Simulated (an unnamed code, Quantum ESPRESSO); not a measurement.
# Calculated records

```xyz
4
Lattice="3.723 0.000 0.000 0.000 3.723 0.000 0.000 0.000 5.265" Properties=species:S:1:pos:R:3 pbc="T T T" subject="Complex bands of AlP, zinc blende type, lattice constant set to 5.265 Å" method="plane-wave DFT, LDA, GBRV ultrasoft pseudopotentials (and 2 further levels or steps)" program="Quantum ESPRESSO 7.5 and the unnamed code" settings_of_one_run="cutoff 40 Ry, fixed occupations, nbnd 12, SCF threshold 1.00e-9 Ry, gbrv-lda-1.5 potentials, 6×6×6 k-mesh, mpi ranks 2, pools 2, omp threads 1" notes="The structure was built from a prototype and need not be the compound’s stable phase. A semilocal gap is too small, often by a third to a half and by more in narrow-gap crystals, so real barriers decay faster." gap_on_the_scf_mesh="1.22 eV" smallest_kappa_at_mid_gap_among_the_four_k_points_at_the_zone_centre="0.173 Å⁻¹" peak_of_the_smallest_kappa_in_the_stop_band_at_the_zone_centre="0.197 Å⁻¹" peak_of_the_smallest_kappa_in_the_stop_band_at_1_over_2_0="0.243 Å⁻¹" peak_of_the_smallest_kappa_in_the_stop_band_at_1_over_4_0="0.263 Å⁻¹" energy_of_the_peak_at_the_zone_centre_over_the_highest_filled_level="0.85 eV" peak_at_the_zone_centre_by_dft="0.198 Å⁻¹"
Al    0.000    0.000    0.000
P     1.861    0.000    1.316
Al    1.861    1.861    2.632
P     0.000    1.861    3.949
```

Measured cost of this study's runs, whether or not they are used above (LDA, AlP, 4 atoms), on shared hosts:

| program | run | k-mesh | cutoff | hardware | wall time |
| --- | --- | --- | --- | --- | --- |
| unnamed code | SCF and transmission | 6×6×6 | 420 eV | 2 threads of Intel Xeon Platinum 8488C (Sapphire Rapids) | 15 s |

Each time is that of one step. Some steps read the files of earlier runs, which need not all be listed here.

[Logs are printed without paths, hosts, clocks, repeated set-up lines and the standing remarks that a program may print on its own settings, such as how far it seeks lower states.]

[Hosts, paths, dates, database ids (printed as entryN), source tags and the programs' standing remarks are cut or masked in the printed files.]

[Maps of the electrostatic potential energy from the unnamed code leave out the sawtooth potential of an applied field or a dipole correction, so their vacuum need not be flat; planar profiles and work functions include it.]
